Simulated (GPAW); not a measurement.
## 1T-NiSSe monolayer: simulated STM images

What would a tunnelling microscope show on 1T-NiSSe monolayer?

Method: GPAW, PAW setups; layer in a repeated cell with vacuum, relaxation of atoms and in-plane cell, in the first sound run; inputs show where later runs differ, in GPAW 26.7.0.

**1. Starting point**

The cell holds 3 atoms: 1 Se, 1 Ni and 1 S. Cell: a = 3.450 Å, b = 3.450 Å, c = 16.121 Å, α = 90.0°, β = 90.0°, γ = 120.0°. Vacuum lies along c.

Coordinates:

```
Se Ni S
1.0
     3.45000    0.00000    0.00000
    -1.72500    2.98779    0.00000
     0.00000    0.00000   16.12100
Se Ni S
1 1 1
Cartesian
  1.7250 0.9959 7.0000
  0.0000 0.0000 8.2204
  0.0000 1.9919 9.1210
```

**2. Relaxing the atoms**

Forces are removed first; all later runs use this geometry.

The input, run.py:

```python
import json
import numpy as np
from ase import Atoms
from ase.filters import FrechetCellFilter
from ase.optimize import BFGS
from gpaw import GPAW, PW

slab = Atoms(
    ['Se', 'Ni', 'S'],
    positions=[
        [1.72500, 0.99593, 7.00000],
        [0.00000, 0.00000, 8.22041],
        [-0.00000, 1.99186, 9.12102]],
    cell=[[3.45, 0.0, 0.0], [-1.725, 2.98779, 0.0], [0.0, 0.0, 16.121]],
    pbc=[True, True, True])

slab.calc = GPAW(mode=PW(600), xc='PBE', kpts={'size': (9, 9, 1), 'gamma': True},
                 occupations={'name': 'fermi-dirac', 'width': 0.05}, nbands='160%',
                 convergence={'density': 1e-05}, maxiter=200,
                 symmetry={'tolerance': 1e-3}, txt='slab.txt')
result = {}
# The in-plane cell is free; stress needs a cell that repeats along all three vectors
path = []
opt = BFGS(FrechetCellFilter(slab, mask=[1, 1, 0, 0, 0, 1]), maxstep=0.2)
opt.attach(lambda: path.append((slab.get_potential_energy(), slab.positions.tolist(), slab.get_forces().tolist())))
result['relaxed'] = bool(opt.run(fmax=0.02, steps=45))
result['path'] = path
result['cell'] = slab.cell.tolist()
print('in-plane lattice', slab.cell.cellpar().round(4)[[0, 1, 5]])
energy = slab.get_potential_energy()
fermi = slab.calc.get_fermi_level()
v = slab.calc.get_electrostatic_potential().mean((0, 1)) - fermi
n = slab.calc.get_pseudo_density().mean((0, 1))
L = slab.cell[2, 2]
z = np.arange(len(v)) * L / len(v)
low, high = slab.positions[:, 2].min(), slab.positions[:, 2].max()
below, above = np.interp([low - 4.8, high + 4.8], z, v)
slopes = [np.interp(x, z, np.gradient(v, z)) for x in (low - 4.8, high + 4.8)]
eps = np.array([[slab.calc.get_eigenvalues(k, s) for k in range(len(slab.calc.get_ibz_k_points()))]
                for s in range(slab.calc.get_number_of_spins())]) - fermi
top, bottom = eps[eps < 0].max(), eps[eps > 0].min()
dipole = slab.get_dipole_moment()[2]
print(f'energy {energy:.4f} eV, Fermi level {fermi:.4f} eV, dipole {dipole:.5f} e A')
print(f'potential 4.8 A off the faces, from the Fermi level: lower {below:.4f} eV, upper {above:.4f} eV')
print(f'slope of the potential there: lower {slopes[0]:.5f}, upper {slopes[1]:.5f} eV/A')
print(f'nearest levels on the mesh: {top:.4f} and {bottom:.4f} eV')
print('magnetic moment', round(slab.get_magnetic_moment(), 3))
result.update(energy=energy, fermi=fermi, dipole=dipole, below=below, above=above, slopes=slopes, edges=[top, bottom],
              z=z.tolist(), v=v.tolist(), n=n.tolist(), positions=slab.positions.tolist(),
              forces=slab.get_forces(apply_constraint=False).tolist(), moments=slab.get_magnetic_moments().tolist())
json.dump(result, open('result.json', 'w'))
```

On the command line:

```sh
> OMP_NUM_THREADS=1 OPENBLAS_NUM_THREADS=1 python run.py
```

What it wrote:

```text
Step          Energy          fmax
BFGS:    0      -15.231366        2.410542
BFGS:    1      -15.368024        1.772952
BFGS:    2      -15.519446        0.351207
BFGS:    3      -15.525160        0.254054
BFGS:    4      -15.531927        0.296105
BFGS:    5      -15.539732        0.265979
BFGS:    6      -15.545250        0.154705
BFGS:    7      -15.547037        0.094632
BFGS:    8      -15.547402        0.066756
BFGS:    9      -15.547532        0.033684
BFGS:   10      -15.547566        0.009189
in-plane lattice [  3.4467   3.4467 120.    ]
energy -15.5469 eV, Fermi level -1.4553 eV, dipole -0.05861 e A
potential 4.8 A off the faces, from the Fermi level: lower 5.1197 eV, upper 5.3820 eV
slope of the potential there: lower -0.06416, upper -0.06389 eV/A
nearest levels on the mesh: -0.1551 and 0.2297 eV
magnetic moment 0.0
```

It took 4 min on 1 thread of Arm Neoverse V2, shared host; peak memory 0.35 GiB.

This run has no spin polarisation, although Ni can carry a moment.

Numbers from this step:

* dipole along the normal: -0.05861 e·Å
* levels nearest the Fermi level on the mesh: -0.1551, 0.2297 eV from the Fermi level

Electrostatic potential energy of an electron (without an applied field's), less the Fermi level, planar mean against z:

| z (Å) | electrostatic potential energy of an electron (without an applied field's), less the Fermi level, planar mean (eV) |
| --- | --- |
| 0.0 | 5.25 |
| 0.5 | 5.22 |
| 1.0 | 5.19 |
| 1.5 | 5.16 |
| 2.0 | 5.12 |
| 2.5 | 5.09 |
| 3.0 | 5.06 |
| 3.5 | 5.03 |
| 4.0 | 4.98 |
| 4.5 | 4.91 |
| 5.0 | 4.72 |
| 5.5 | 4.02 |
| 6.0 | 1.10 |
| 6.5 | -9.51 |
| 7.0 | -17.8 |
| 7.5 | -6.90 |
| 8.0 | -9.00 |
| 8.5 | -7.84 |
| 9.0 | -11.2 |
| 9.5 | -12.0 |
| 10.0 | 0.726 |
| 10.5 | 4.54 |
| 11.0 | 5.34 |
| 11.5 | 5.49 |
| 12.0 | 5.50 |
| 12.5 | 5.48 |
| 13.0 | 5.45 |
| 13.5 | 5.42 |
| 14.0 | 5.39 |
| 14.5 | 5.36 |
| 15.0 | 5.32 |
| 15.5 | 5.29 |
| 16.0 | 5.26 |

Pseudo valence density, planar mean against z:

| z (Å) | pseudo valence density, planar mean (e/Å³) |
| --- | --- |
| 0.00 | 0 |
| 0.50 | 0 |
| 0.84 | 0 |
| 1.34 | 0 |
| 1.68 | 0 |
| 2.18 | 4.6e-6 |
| 2.52 | 1.0e-5 |
| 3.02 | 3.7e-5 |
| 3.53 | 1.5e-4 |
| 3.86 | 3.7e-4 |
| 4.37 | 0.00152 |
| 4.70 | 0.00396 |
| 5.21 | 0.0173 |
| 5.54 | 0.0466 |
| 6.05 | 0.182 |
| 6.55 | 0.348 |
| 6.89 | 0.208 |
| 7.39 | 0.482 |
| 7.72 | 0.802 |
| 8.23 | 2.07 |
| 8.56 | 0.960 |
| 9.07 | 0.457 |
| 9.40 | 0.352 |
| 9.91 | 0.263 |
| 10.41 | 0.0733 |
| 10.75 | 0.0261 |
| 11.25 | 0.00545 |
| 11.59 | 0.00197 |
| 12.09 | 4.5e-4 |
| 12.43 | 1.7e-4 |
| 12.93 | 4.2e-5 |
| 13.43 | 1.0e-5 |
| 13.77 | 4.2e-6 |
| 14.27 | 0 |
| 14.61 | 0 |
| 15.11 | 0 |
| 15.45 | 0 |
| 15.95 | 0 |

The relaxation lowered the energy of the cell by 0.317 eV (energies extrapolated to zero smearing; the optimiser's log prints free energies). The largest force left on a free atom is 0.0092 eV/Å.

**3. The slab's potential**

With the geometry fixed, the planar mean of the potential gives the vacuum level on each side.

This step: GPAW, PAW setups; slab in vacuum (GPAW 26.7.0).

The cell differs from the one that the last finished run ended in (c 16.121 → 16.422 Å).

The input, run.py:

```python
import json
import numpy as np
from ase import Atoms
from ase.dft.stm import STM
from gpaw import GPAW, PW

slab = Atoms(
    ['Se', 'Ni', 'S'],
    positions=[
        [1.72335, 0.99498, 7.00000],
        [0.00000, 0.00000, 8.28982],
        [-0.00000, 1.98995, 9.42239]],
    cell=[[3.4467, -0.0, 0.0], [-1.72335, 2.98493, 0.0], [0.0, 0.0, 16.4224]],
    pbc=[True, True, False])

slab.calc = GPAW(mode=PW(400), xc='PBE', kpts={'size': (9, 9, 1), 'gamma': True},
                 occupations={'name': 'fermi-dirac', 'width': 0.05}, nbands='160%',
                 convergence={'density': 1e-05}, maxiter=200,
                 poissonsolver={'dipolelayer': 'xy'},
                 symmetry={'tolerance': 1e-3}, txt='slab.txt')
result = {}
energy = slab.get_potential_energy()
fermi = slab.calc.get_fermi_level()
v = slab.calc.get_electrostatic_potential().mean((0, 1)) - fermi
n = slab.calc.get_pseudo_density().mean((0, 1))
L = slab.cell[2, 2]
z = np.arange(len(v)) * L / len(v)
low, high = slab.positions[:, 2].min(), slab.positions[:, 2].max()
below, above = np.interp([low - 4.8, high + 4.8], z, v)
slopes = [np.interp(x, z, np.gradient(v, z)) for x in (low - 4.8, high + 4.8)]
eps = np.array([[slab.calc.get_eigenvalues(k, s) for k in range(len(slab.calc.get_ibz_k_points()))]
                for s in range(slab.calc.get_number_of_spins())]) - fermi
top, bottom = eps[eps < 0].max(), eps[eps > 0].min()
dipole = slab.get_dipole_moment()[2]
print(f'energy {energy:.4f} eV, Fermi level {fermi:.4f} eV, dipole {dipole:.5f} e A')
print(f'potential 4.8 A off the faces, from the Fermi level: lower {below:.4f} eV, upper {above:.4f} eV')
print(f'slope of the potential there: lower {slopes[0]:.5f}, upper {slopes[1]:.5f} eV/A')
print(f'nearest levels on the mesh: {top:.4f} and {bottom:.4f} eV')
print('magnetic moment', round(slab.get_magnetic_moment(), 3))
result.update(energy=energy, fermi=fermi, dipole=dipole, below=below, above=above, slopes=slopes, edges=[top, bottom],
              z=z.tolist(), v=v.tolist(), n=n.tolist(), positions=slab.positions.tolist(),
              forces=slab.get_forces(apply_constraint=False).tolist(), moments=slab.get_magnetic_moments().tolist())

# Images need the states of the whole zone, up to time reversal
slab.calc = slab.calc.fixed_density(symmetry={'point_group': False}, txt='states.txt', nbands='220%',
                                    convergence={'bands': 'CBM+0.8'})
stm = STM(slab)
result['stm'] = []
for bias in [-0.5, 0.5]:
    height = high + 3.5
    current = stm.get_averaged_current(bias, height)
    x, y, h = stm.scan(bias, current)
    i, f = divmod(height / L * stm.ldos.shape[2], 1)
    I = abs((1 - f) * stm.ldos[:, :, int(i)] + f * stm.ldos[:, :, int(i) + 1])
    print(f'bias {bias} V: mean current at 3.5 A {current:.4e}, corrugation {np.ptp(h):.4f} A')
    result['stm'].append(dict(bias=bias, current=current, h=(h - high).tolist(), I=I.tolist()))
json.dump(result, open('result.json', 'w'))
```

What it wrote:

```text
energy -15.4869 eV, Fermi level -1.5289 eV, dipole -0.04159 e A
potential 4.8 A off the faces, from the Fermi level: lower 4.8911 eV, upper 5.6234 eV
slope of the potential there: lower -0.00031, upper 0.00003 eV/A
nearest levels on the mesh: -0.1563 and 0.2310 eV
magnetic moment 0.0
bias -0.5 V: mean current at 3.5 A 4.8803e-06, corrugation 0.1773 A
bias 0.5 V: mean current at 3.5 A 5.2269e-06, corrugation 0.2221 A
```

The job ended after 53 s (1 thread; peak memory 0.29 GiB).

This step gave:

| Quantity | Value |
| --- | --- |
| dipole along the normal | -0.04159 e·Å |
| levels nearest the Fermi level on the mesh | -0.1563, 0.2310 eV from the Fermi level |
| upper work function | 5.623 eV |
| lower work function | 4.891 eV |
| corrugation -0.5 | 0.1773 Å |
| corrugation 0.5 | 0.2221 Å |

Electrostatic potential energy of an electron (without an applied field's), less the Fermi level, planar mean against z:

z (Å), electrostatic potential energy of an electron (without an applied field's), less the Fermi level, planar mean (eV) and a bar from the least value:
```
        0        5.3 ##############################
        1        4.9 #############################
        2        4.9 #############################
        3        4.9 #############################
        4        4.9 #############################
        5        4.7 #############################
        6        2.2 ##########################
        7      -18.9 
        8       -7.9 #############
        9       -8.8 ############
       10       -1.4 #####################
       11        5.3 ##############################
       12        5.6 ##############################
       13        5.6 ##############################
       14        5.6 ##############################
       15        5.6 ##############################
       16        5.6 ##############################
```

Pseudo valence density, planar mean against z:

| z (Å) | pseudo valence density, planar mean (e/Å³) |
| --- | --- |
| 0.00 | 0 |
| 0.41 | 0 |
| 0.82 | 0 |
| 1.23 | 0 |
| 1.85 | 2.7e-6 |
| 2.26 | 4.9e-6 |
| 2.67 | 1.2e-5 |
| 3.08 | 3.3e-5 |
| 3.49 | 9.9e-5 |
| 3.90 | 3.0e-4 |
| 4.31 | 9.4e-4 |
| 4.72 | 0.00298 |
| 5.34 | 0.0179 |
| 5.75 | 0.0593 |
| 6.16 | 0.178 |
| 6.57 | 0.352 |
| 6.98 | 0.205 |
| 7.39 | 0.458 |
| 7.80 | 0.698 |
| 8.42 | 1.93 |
| 8.83 | 0.663 |
| 9.24 | 0.436 |
| 9.65 | 0.364 |
| 10.06 | 0.250 |
| 10.47 | 0.0888 |
| 10.88 | 0.0252 |
| 11.50 | 0.00371 |
| 11.91 | 0.00108 |
| 12.32 | 3.2e-4 |
| 12.73 | 9.8e-5 |
| 13.14 | 3.1e-5 |
| 13.55 | 9.9e-6 |
| 13.96 | 3.8e-6 |
| 14.37 | 2.1e-6 |
| 14.99 | 0 |
| 15.40 | 0 |
| 15.81 | 0 |
| 16.22 | 0 |

Tip height over the top atom over a1 and a2. Sample bias -0.5 V, constant current at the mean current 3.5 Å over the top atom.

Ten even steps from '_' (3.43 Å) to '@' (3.61 Å):
```
____..::--==++****++==--::..____
....::==++**######**++==::....__
..::==++##%%%%%%%%##++==::......
::--++##%%@@@@@@%%##++--::......
--==**%%@@@@@@@@%%**==--::....::
--++##%%@@@@@@%%##++--::::..::::
==**##%%@@@@%%##**==--::....::--
++**##%%%%%%##**++--::......::--
==++**####**++==--::..____..::--
--==++++++==----::..______..::--
----====----::::..________..::::
::::::::::::::....______....::::
................................
..__........::::::::::::::......
______....::::--------::::....__
____....::----==++==----::....__
```
Columns: a1 from 0 to 0.938; rows upwards: a2 from 0 to 0.938.

Local density of states summed over the bias window over a1 and a2. Sample bias -0.5 V, constant height 3.5 Å over the top atom.

Ten even steps from '_' (4.01 × 1e-6 arbitrary) to '@' (6.43 × 1e-6 arbitrary):
```
____..::--==++****++==--::..____
....::--++**######**++--::....__
..::--++**##%%%%##**++--::......
::--++**%%@@@@@@%%**++--::......
--==**##@@@@@@@@##**==--::....::
--++##%%@@@@@@%%##++--::......::
==**##%%@@@@%%##**==--::....::--
==**####%%####**==--::......::--
==++********++==--::........::--
--==++++++==----::..______..::--
------------::::....____....::::
::::::::::::........__........::
................................
..__..........::::::::::........
______....::::--------::::....__
____....::----======----::....__
```
Columns: a1 from 0 to 0.938; rows upwards: a2 from 0 to 0.938.

Tip height over the top atom over a1 and a2. Sample bias 0.5 V, constant current at the mean current 3.5 Å over the top atom.

Ten even steps from '_' (3.39 Å) to '@' (3.61 Å):
```
____::--==++**####**++==--::____
..::--==**####%%####**==--::..__
::--==**##%%%%%%%%##**==--::....
--==**##%%@@@@@@%%##**==--::::::
==++##%%@@@@@@@@%%##++==--------
++**##%%@@@@@@%%##**++====--====
**##%%%%@@@@%%%%##**++========++
**####%%%%%%####**++==========++
****########****++++========++++
++++******++++++======--======++
====================----========
------------==================--
::::::::::----============----::
..__....::--======++======--::..
______..::--==++++++++==--::..__
____..::--==++******++==--::..__
```
Columns: a1 from 0 to 0.938; rows upwards: a2 from 0 to 0.938.

Local density of states summed over the bias window over a1 and a2. Sample bias 0.5 V, constant height 3.5 Å over the top atom.

Ten even steps from '_' (3.96 × 1e-6 arbitrary) to '@' (6.84 × 1e-6 arbitrary):
```
____..::--++**####**++--::..____
__..::==++**######**++==::..____
..::==**##%%%%%%%%##**==::......
::--++##%%@@@@@@%%##++--::::::::
--++**%%@@@@@@@@%%**++----::::--
==**##%%@@@@@@%%##**==----------
++####%%@@@@%%####++==--------==
**####%%%%%%####**====------====
++****####****++======----======
==++++**++++========--::--======
----====------------::::--------
::::::::::----------------------
........::::------====------::::
______..::::----======----::::..
______..::----========----::..__
______..::--==++**++==--::..____
```
Columns: a1 from 0 to 0.938; rows upwards: a2 from 0 to 0.938.

The potential is flat to 3.1e-4 eV/Å where it is read, so the vacuum is wide enough.

**4. Outcome**

| Item | Value |
| --- | --- |
| work function, upper and lower face | 5.623 and 4.891 eV |
| dipole along the normal | -0.0416 e Å |
| corrugation at -0.5 V | 0.177 Å |
| corrugation at 0.5 V | 0.222 Å |

In words: The corrugation at constant current is largest at 0.5 V, where the tip height varies by 0.22 Å over the cell. Negative sample bias images filled states, positive bias empty ones. The two faces differ by 0.73 eV, the step that the slab's dipole makes (e p/(ε0 A) gives 0.73 eV), so the dipole layer is needed. The images are of Tersoff-Hamann type: an s-wave tip, no tip-sample forces, heights closer than in a microscope. The relaxation of atoms and cell ran in a fully periodic cell without the dipole layer, so the atoms of this polar layer felt a small spurious field. The runs had no spin polarisation, so a magnetic state, which thin layers of d-metal atoms can have, wasn't tested. The layer's cell and atoms come from the relaxation; spin-orbit coupling and temperature are left out.

[Logs are printed without paths, hosts, clocks, repeated set-up lines and the standing remarks that a program may print on its own settings, such as how far it seeks lower states.]

[Hosts, paths, dates, database ids (printed as entryN), source tags and the programs' standing remarks are cut or masked in the printed files.]
